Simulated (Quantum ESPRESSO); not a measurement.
# Band extrema and thermoelectric coefficients of ZnSe

Wanted: the gap, valleys, effective masses and constant-relaxation-time transport of ZnSe.

Method: DFT PBEsol, scalar-relativistic, plane waves, GBRV ultrasoft pseudopotentials, in Quantum ESPRESSO 7.5.

### Step 1. Starting point

The structure is cubic, space group F-43m (No. 216). The conventional cell has a = 5.668 Å, b = 5.668 Å, c = 5.668 Å, α = 90.00°, β = 90.00°, γ = 90.00°. Nearest to Se lie 4 Zn at 2.45 Å. Nearest to Zn lie 4 Se at 2.45 Å. Farther neighbours and most contacts between anions are not listed.

Structure file:

```cif
data_structure
_symmetry_space_group_name_H-M 'F-43m'
_symmetry_Int_Tables_number 216
_cell_length_a 5.6680
_cell_length_b 5.6680
_cell_length_c 5.6680
_cell_angle_alpha 90.000
_cell_angle_beta 90.000
_cell_angle_gamma 90.000
_cell_volume 182.09
loop_
_atom_site_label
_atom_site_type_symbol
_atom_site_symmetry_multiplicity
_atom_site_Wyckoff_symbol
_atom_site_fract_x
_atom_site_fract_y
_atom_site_fract_z
_atom_site_occupancy
Se1 Se 4 a 0.00000 0.00000 0.00000 1
Zn1 Zn 4 d 0.25000 0.25000 0.75000 1
```

### Step 2. A first look on a coarse mesh

A cheap first run: it tells metal from semiconductor and sets the mesh and the occupations of what follows.

Contents of probe.in:

```
&control
   calculation = 'scf'
   prefix = 'x'
   outdir = './tmp'
   pseudo_dir = './pseudo'
   tprnfor = .true.
   tstress = .true.
   verbosity = 'high'
/
&system
   ibrav = 0
   nat = 2
   ntyp = 2
   ecutwfc = 45.0
   ecutrho = 270.0
   occupations = 'smearing'
   smearing = 'gaussian'
   degauss = 0.01
/
&electrons
   conv_thr = 1.0d-07
   mixing_beta = 0.7
   electron_maxstep = 100
/
ATOMIC_SPECIES
 Se     78.9710  Se.upf
 Zn     65.3800  Zn.upf
CELL_PARAMETERS angstrom
     0.000000000    2.834000000    2.834000000
     2.834000000    0.000000000    2.834000000
     2.834000000    2.834000000    0.000000000
ATOMIC_POSITIONS crystal
 Se     0.000000000   0.000000000   0.000000000
 Zn     0.250000000   0.250000000   0.250000000
K_POINTS automatic
 6 6 6 0 0 0
```

The run is started by

```console
$ OMP_NUM_THREADS=1 mpirun -n 4 pw.x -nk 4 -in probe.in > probe.out
```

Log:

```text
Program PWSCF v.7.5

     This program is part of the open-source Quantum ESPRESSO suite
     for quantum simulation of materials; please cite
         "P. Giannozzi et al., J. Phys.:Condens. Matter 21 395502 (2009);
         "P. Giannozzi et al., J. Phys.:Condens. Matter 29 465901 (2017);
         "P. Giannozzi et al., J. Chem. Phys. 152 154105 (2020);
     in publications or presentations arising from this work. More details at

     Message from routine setup:
     using ibrav=0 with symmetry is DISCOURAGED, use correct ibrav instead

     G-vector sticks info
     --------------------
     sticks:   dense  smooth     PW     G-vecs:    dense   smooth      PW
     Sum        1069     721    211                23049    12507    2109

     Using Slab Decomposition

     bravais-lattice index     =            0
     lattice parameter (alat)  =       7.5738  a.u.
     unit-cell volume          =     307.2035 (a.u.)^3
     number of atoms/cell      =            2
     number of atomic types    =            2
     number of electrons       =        26.00
     number of Kohn-Sham states=           17
     kinetic-energy cutoff     =      45.0000  Ry
     charge density cutoff     =     270.0000  Ry
     scf convergence threshold =      1.0E-07
     mixing beta               =       0.7000
     number of iterations used =            8  plain     mixing
     Exchange-correlation= SLA  PW   PSX  PSC
                           (   1   4  10   8   0   0   0)

     celldm(1)=   7.573798  celldm(2)=   0.000000  celldm(3)=   0.000000
     celldm(4)=   0.000000  celldm(5)=   0.000000  celldm(6)=   0.000000

     crystal axes: (cart. coord. in units of alat)
               a(1) = (   0.000000   0.707107   0.707107 )
               a(2) = (   0.707107   0.000000   0.707107 )
               a(3) = (   0.707107   0.707107   0.000000 )

     reciprocal axes: (cart. coord. in units 2 pi/alat)
               b(1) = ( -0.707107  0.707107  0.707107 )
               b(2) = (  0.707107 -0.707107  0.707107 )
               b(3) = (  0.707107  0.707107 -0.707107 )

     PseudoPot. # 1 for Se read from file:
     ./pseudo/Se.upf
     Pseudo is Ultrasoft + core correction, Zval =  6.0
     Using radial grid of  877 points,  6 beta functions with:
                l(1) =   0
                l(2) =   0
                l(3) =   1
                l(4) =   1
                l(5) =   2
                l(6) =   2
     Q(r) pseudized with  8 coefficients,  rinner =    1.300   1.300   1.300
                                                       1.300   1.300

     PseudoPot. # 2 for Zn read from file:
     ./pseudo/Zn.upf
     Pseudo is Ultrasoft, Zval = 20.0
     Using radial grid of  943 points,  6 beta functions with:
                l(1) =   0
                l(2) =   0
                l(3) =   1
                l(4) =   1
                l(5) =   2
                l(6) =   2
     Q(r) pseudized with  8 coefficients,  rinner =    1.100   1.100   1.100
                                                       1.100   1.100

     atomic species   valence    mass     pseudopotential
     Se                6.00    78.97100     Se( 1.00)
     Zn               20.00    65.38000     Zn( 1.00)

     24 Sym. Ops. (no inversion) found

                                    s                        frac. trans.

      isym =  1     identity

 cryst.   s( 1) = (     1          0          0      )
                  (     0          1          0      )
                  (     0          0          1      )

 cart.    s( 1) = (  1.0000000 -0.0000000  0.0000000 )
                  ( -0.0000000  1.0000000  0.0000000 )
                  ( -0.0000000  0.0000000  1.0000000 )

      isym =  2     180 deg rotation - cart. axis [0,0,1]

 cryst.   s( 2) = (     0          1         -1      )
                  (     1          0         -1      )
                  (     0          0         -1      )

 cart.    s( 2) = ( -1.0000000  0.0000000  0.0000000 )
                  (  0.0000000 -1.0000000  0.0000000 )
                  (  0.0000000 -0.0000000  1.0000000 )

      isym =  3     180 deg rotation - cart. axis [0,1,0]

 cryst.   s( 3) = (     0         -1          1      )
                  (     0         -1          0      )
                  (     1         -1          0      )

 cart.    s( 3) = ( -1.0000000 -0.0000000 -0.0000000 )
                  (  0.0000000  1.0000000 -0.0000000 )
                  (  0.0000000  0.0000000 -1.0000000 )

      isym =  4     180 deg rotation - cart. axis [1,0,0]

 cryst.   s( 4) = (    -1          0          0      )
                  (    -1          0          1      )
                  (    -1          1          0      )

 cart.    s( 4) = (  1.0000000  0.0000000 -0.0000000 )
                  ( -0.0000000 -1.0000000 -0.0000000 )
                  ( -0.0000000 -0.0000000 -1.0000000 )

      isym =  5     120 deg rotation - cart. axis [-1,-1,-1]

 cryst.   s( 5) = (     0          0          1      )
[...]
cart.    s( 5) = (  0.0000000  1.0000000 -0.0000000 )
[...]
isym =  6     120 deg rotation - cart. axis [-1,1,1]

 cryst.   s( 6) = (     1         -1          0      )
[...]
cart.    s( 6) = ( -0.0000000 -1.0000000 -0.0000000 )
[...]
isym =  7     120 deg rotation - cart. axis [1,1,-1]

 cryst.   s( 7) = (    -1          1          0      )
[...]
cart.    s( 7) = ( -0.0000000  1.0000000  0.0000000 )
[...]
isym =  8     120 deg rotation - cart. axis [1,-1,1]

 cryst.   s( 8) = (     0          0         -1      )
[...]
cart.    s( 8) = (  0.0000000 -1.0000000  0.0000000 )
[...]
isym =  9     120 deg rotation - cart. axis [1,1,1]

 cryst.   s( 9) = (     0          1          0      )
[...]
cart.    s( 9) = ( -0.0000000  0.0000000  1.0000000 )
[...]
isym = 10     120 deg rotation - cart. axis [-1,1,-1]

 cryst.   s(10) = (    -1          0          1      )
[...]
cart.    s(10) = (  0.0000000 -0.0000000  1.0000000 )
[...]
isym = 11     120 deg rotation - cart. axis [1,-1,-1]

 cryst.   s(11) = (     1          0         -1      )
[...]
cart.    s(11) = (  0.0000000  0.0000000 -1.0000000 )
[...]
isym = 12     120 deg rotation - cart. axis [-1,-1,1]

 cryst.   s(12) = (     0         -1          0      )
[...]
cart.    s(12) = ( -0.0000000 -0.0000000 -1.0000000 )
[...]
1.0000   1.0000   1.0000   1.0000   1.0000   0.0000   0.0000   0.0000
     0.0000

          k = 0.2357 0.2357-0.2357 (  1561 PWs)   bands (ev):

  -118.6865 -73.0148 -73.0146 -73.0146  -6.4923  -0.2645  -0.2645  -0.1714
     0.0421   0.0421   2.1253   5.5389   5.5389   8.8047  12.6351  12.6351
    13.6667

     occupation numbers
     1.0000   1.0000   1.0000   1.0000   1.0000   1.0000   1.0000   1.0000
     1.0000   1.0000   1.0000   1.0000   1.0000   0.0000   0.0000   0.0000
     0.0000

          k =-0.3536-0.3536 0.3536 (  1568 PWs)   bands (ev):

  -118.6865 -73.0147 -73.0146 -73.0146  -6.2658  -0.2483  -0.2483   0.0540
     0.0540   0.1922   0.9444   5.3497   5.3497   8.6664  12.5365  12.5365
    14.6200

     occupation numbers
     1.0000   1.0000   1.0000   1.0000   1.0000   1.0000   1.0000   1.0000
     1.0000   1.0000   1.0000   1.0000   1.0000   0.0000   0.0000   0.0000
     0.0000

          k = 0.2357 0.0000-0.0000 (  1551 PWs)   bands (ev):

[...]
13.0866

     occupation numbers
[...]
0.0000

          k = 0.3536 0.1179-0.1179 (  1560 PWs)   bands (ev):

[...]
13.7387

     occupation numbers
[...]
0.0000

          k =-0.2357-0.4714 0.4714 (  1567 PWs)   bands (ev):

[...]
14.1162

     occupation numbers
[...]
0.0000

          k =-0.1179-0.3536 0.3536 (  1569 PWs)   bands (ev):

[...]
13.8096

     occupation numbers
[...]
0.0000

          k = 0.0000-0.2357 0.2357 (  1558 PWs)   bands (ev):

[...]
occupation numbers
[...]
k = 0.4714 0.0000-0.0000 (  1580 PWs)   bands (ev):

[...]
occupation numbers
[...]
k =-0.1179-0.5893 0.5893 (  1582 PWs)   bands (ev):

[...]
occupation numbers
[...]
k =-0.0000-0.4714 0.4714 (  1568 PWs)   bands (ev):

[...]
occupation numbers
[...]
k =-0.7071 0.0000 0.0000 (  1588 PWs)   bands (ev):

[...]
17.3984

     occupation numbers
[...]
0.0000

          k =-0.2357-0.4714 0.7071 (  1564 PWs)   bands (ev):

[...]
15.2684

     occupation numbers
[...]
0.0000

          k =-0.1179-0.3536 0.5893 (  1566 PWs)   bands (ev):

  -118.6865 -73.0147 -73.0147 -73.0146  -6.0625  -0.2245  -0.1686  -0.0018
     0.0290   0.2778   1.4415   3.3509   4.3220  10.9416  11.6663  13.2690
    15.0927

     occupation numbers
     1.0000   1.0000   1.0000   1.0000   1.0000   1.0000   1.0000   1.0000
     1.0000   1.0000   1.0000   1.0000   1.0000   0.0000   0.0000   0.0000
     0.0000

          k =-0.7071 0.2357 0.0000 (  1578 PWs)   bands (ev):

  -118.6865 -73.0148 -73.0148 -73.0146  -5.9908  -0.2412  -0.1197  -0.0468
     0.0499   0.3054   1.4827   3.5673   3.6345  10.5688  10.9701  14.3945
    14.7211

     occupation numbers
     1.0000   1.0000   1.0000   1.0000   1.0000   1.0000   1.0000   1.0000
     1.0000   1.0000   1.0000   1.0000   1.0000   0.0000   0.0000   0.0000
     0.0000

     the Fermi energy is     6.8303 ev

!    total energy              =    -504.64260632 Ry
     estimated scf accuracy    <       0.00000003 Ry
     smearing contrib. (-TS)   =      -0.00000000 Ry
     internal energy E=F+TS    =    -504.64260632 Ry

     The total energy is F=E-TS. E is the sum of the following terms:
     one-electron contribution =    -469.91825940 Ry
     hartree contribution      =     241.04608399 Ry
     xc contribution           =     -71.17038320 Ry
     ewald contribution        =    -204.60004771 Ry

     convergence has been achieved in   6 iterations

     Forces acting on atoms (cartesian axes, Ry/au):

     atom    1 type  1   force =     0.00000000   -0.00000000   -0.00000000
     atom    2 type  2   force =     0.00000000    0.00000000   -0.00000000
     The non-local contrib.  to forces
     atom    1 type  1   force =    -0.00000000   -0.00000000   -0.00000000
     atom    2 type  2   force =    -0.00000000   -0.00000000    0.00000000
     The ionic contribution  to forces
     atom    1 type  1   force =    -0.00000000    0.00000000   -0.00000000
     atom    2 type  2   force =     0.00000000   -0.00000000    0.00000000
     The local contribution  to forces
     atom    1 type  1   force =     0.00000000    0.00000000    0.00000000
     atom    2 type  2   force =    -0.00000000   -0.00000000   -0.00000000
     The core correction contribution to forces
     atom    1 type  1   force =     0.00000000    0.00000000   -0.00000000
     atom    2 type  2   force =     0.00000000    0.00000000    0.00000000
     The Hubbard contrib.    to forces
     atom    1 type  1   force =     0.00000000    0.00000000    0.00000000
     atom    2 type  2   force =     0.00000000    0.00000000    0.00000000
     The SCF correction term to forces
     atom    1 type  1   force =    -0.00000000   -0.00000000   -0.00000000
     atom    2 type  2   force =    -0.00000000    0.00000000    0.00000000

     Total force =     0.000000     Total SCF correction =     0.000000

     Computing stress (Cartesian axis) and pressure

          total   stress  (Ry/bohr**3)                   (kbar)     P=      -11.02
  -0.00007489  -0.00000000   0.00000000          -11.02       -0.00        0.00
  -0.00000000  -0.00007489  -0.00000000           -0.00      -11.02       -0.00
  -0.00000000   0.00000000  -0.00007489           -0.00        0.00      -11.02

     kinetic stress (kbar)  14888.95     -0.00     -0.00
                                0.00  14888.95     -0.00
                               -0.00     -0.00  14888.95

     local   stress (kbar) -14638.91      0.00      0.00
                                0.00 -14638.91      0.00
                                0.00      0.00 -14638.91

     nonloc. stress (kbar)   1324.33      0.00     -0.00
                                0.00   1324.33      0.00
                               -0.00      0.00   1324.33

     hartree stress (kbar)  38475.15      0.00      0.00
                                0.00  38475.15      0.00
                                0.00      0.00  38475.15

     exc-cor stress (kbar)   4590.47      0.00     -0.00
                                0.00   4590.47     -0.00
                               -0.00     -0.00   4590.47

     corecor stress (kbar) -11993.27     -0.00     -0.00
                               -0.00 -11993.27     -0.00
                               -0.00     -0.00 -11993.27

     ewald   stress (kbar) -32657.73      0.00      0.00
                                0.00 -32657.73      0.00
                                0.00      0.00 -32657.73

     hubbard stress (kbar)      0.00      0.00      0.00
                                0.00      0.00      0.00
                                0.00      0.00      0.00

     DFT-D   stress (kbar)      0.00      0.00      0.00
[...]
XDM     stress (kbar)      0.00      0.00      0.00
[...]
dft-nl  stress (kbar)      0.00      0.00      0.00
                                0.00      0.00      0.00
                                0.00      0.00      0.00

     TS-vdW  stress (kbar)      0.00      0.00      0.00
                                0.00      0.00      0.00
                                0.00      0.00      0.00

     MDB     stress (kbar)      0.00      0.00      0.00
                                0.00      0.00      0.00
                                0.00      0.00      0.00

     3D-RISM stress (kbar)      0.00      0.00      0.00
                                0.00      0.00      0.00
                                0.00      0.00      0.00

     Writing all to output data dir ./tmp/x.save/ :
     XML data file, charge density, pseudopotentials, collected wavefunctions

   JOB DONE.
```

The job ended after 3.6 s (4 MPI ranks of Arm Neoverse V1, shared host; peak memory 0.08 GiB).

Numbers from this step:

```
free energy                  : -6866.0124 eV
energy per atom              : -3433.0062 eV
volume per atom              : 22.76 Å³
pressure                     : -1.102 GPa
gap on the ground-state mesh : 1.159 eV
```

The cell starts stretched (-1.1 GPa), and the mesh shows a gap of 1.16 eV.

(Continued in part 2 of 6.)

[Launcher and loader lines and one remark on files are left out of these logs.]

[Logs are printed without paths, hosts, clocks, repeated set-up lines and the standing remarks that a program may print on its own settings, such as how far it seeks lower states.]

[Hosts, paths, dates, database ids (printed as entryN), source tags and the programs' standing remarks are cut or masked in the printed files.]
